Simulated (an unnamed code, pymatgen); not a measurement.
**From a powder pattern to the unit cell**

Radiation: Cu Kα (mean) X-rays, λ = 1.54184 Å. One phase. Its formula is KScF3.

Simulated with pymatgen: kinematic powder X-ray diffraction, neutral independent atoms without anomalous dispersion, Lorentz-polarisation factor of an unpolarised beam without monochromator; isotropic B of 1.14 Å² (Sc), 1.7 Å² (K) and 1.66 Å² (F). Listed are lines of intensity 0.5 or more between 5° and 85°.

| 2θ (°) | d (Å) | I |
| --- | --- | --- |
| 20.580 | 4.3158 | 9.1 |
| 20.606 | 4.3103 | 18.0 |
| 29.284 | 3.0498 | 100.0 |
| 29.303 | 3.0478 | 49.9 |
| 36.077 | 2.4896 | 35.4 |
| 41.863 | 2.1579 | 38.2 |
| 41.919 | 2.1551 | 76.1 |
| 47.097 | 1.9296 | 3.1 |
| 47.135 | 1.9281 | 3.1 |
| 47.148 | 1.9276 | 3.1 |
| 51.919 | 1.7612 | 15.5 |
| 51.954 | 1.7600 | 30.9 |
| 60.737 | 1.5249 | 35.6 |
| 60.780 | 1.5239 | 17.8 |
| 64.859 | 1.4376 | 1.8 |
| 64.890 | 1.4370 | 0.9 |
| 68.797 | 1.3646 | 5.5 |
| 68.877 | 1.3632 | 5.5 |
| 68.887 | 1.3630 | 5.5 |
| 72.680 | 1.3010 | 1.5 |
| 72.759 | 1.2998 | 2.9 |
| 76.532 | 1.2448 | 13.5 |
| 83.929 | 1.1529 | 5.5 |
| 83.976 | 1.1524 | 5.4 |
| 84.004 | 1.1521 | 5.4 |

Q: What are the crystal system, the lattice parameters and the possible space groups?

A cell with tetragonal axes accounts for every line: 1/d² = (h² + k²)/a² + l²/c². Least squares over the listed lines gives 1/a² = 0.053826 and 1/c² = 0.053688 Å⁻².

```
2θ (°)  1/d² obs  hkl  1/d² calc
20.580   0.05369  001    0.05369
20.606   0.05382  100    0.05383
29.284   0.10751  101    0.10751
29.303   0.10765  110    0.10765
36.077   0.16134  111    0.16134
41.863   0.21475  002    0.21475
41.919   0.21530  200    0.21530
47.097   0.26858  102    0.26858
47.135   0.26899  201    0.26899
47.148   0.26913  210    0.26913
51.919   0.32241  112    0.32240
51.954   0.32281  211    0.32282
60.737   0.43006  202    0.43006
60.780   0.43061  220    0.43060
64.859   0.48388  212    0.48388
64.890   0.48429  221    0.48429
68.797   0.53702  103    0.53702
68.877   0.53812  301    0.53812
68.887   0.53826  310    0.53826
72.680   0.59084  113    0.59085
72.759   0.59195  311    0.59194
76.532   0.64536  222    0.64536
83.929   0.75232  213    0.75232
83.976   0.75301  312    0.75301
84.004   0.75342  321    0.75342
```

Cell: a = 4.3103 Å, c = 4.3158 Å; volume 80.2 Å³.

In the true structure no condition holds for general hkl: the lattice is primitive. The space group sets no further condition on zones or rows. Absences alone leave P4, P-4, P4/m, P422, P4mm, P-42m, P-4m2 and P4/mmm; intensities must choose among them.

In the model, 1 formula unit of KScF3 fills the cell, 16.0 Å³ a site, density 2.92 g/cm³.

Structure used (KScF3, P4/mmm (no. 123)):

| site | atom | x | y | z |
| --- | --- | --- | --- | --- |
| 1a | Sc | 0 | 0 | 0 |
| 1d | K | 1/2 | 1/2 | 1/2 |
| 2f | F | 1/2 | 0 | 0 |
| 1b | F | 0 | 0 | 1/2 |

The structure is made up (other elements in a known structure type) and was relaxed with DFT (PBE) in that symmetry; it need not be stable.

What the underlying runs cost (KScF3), all on 4 threads of Arm Neoverse V1, shared host:

| program | run | level | atoms | k-mesh | cutoff | wall time |
| --- | --- | --- | --- | --- | --- | --- |
| pymatgen | X-ray powder pattern | – | – | – | – | 1.5 s |
| unnamed code | cell relaxation | PBE | 5 | 7×7×6 | 420 eV | 11 s |

[Logs are printed without paths, hosts, clocks, repeated set-up lines and the standing remarks that a program may print on its own settings, such as how far it seeks lower states.]

[A formula made up here can match a known compound.]
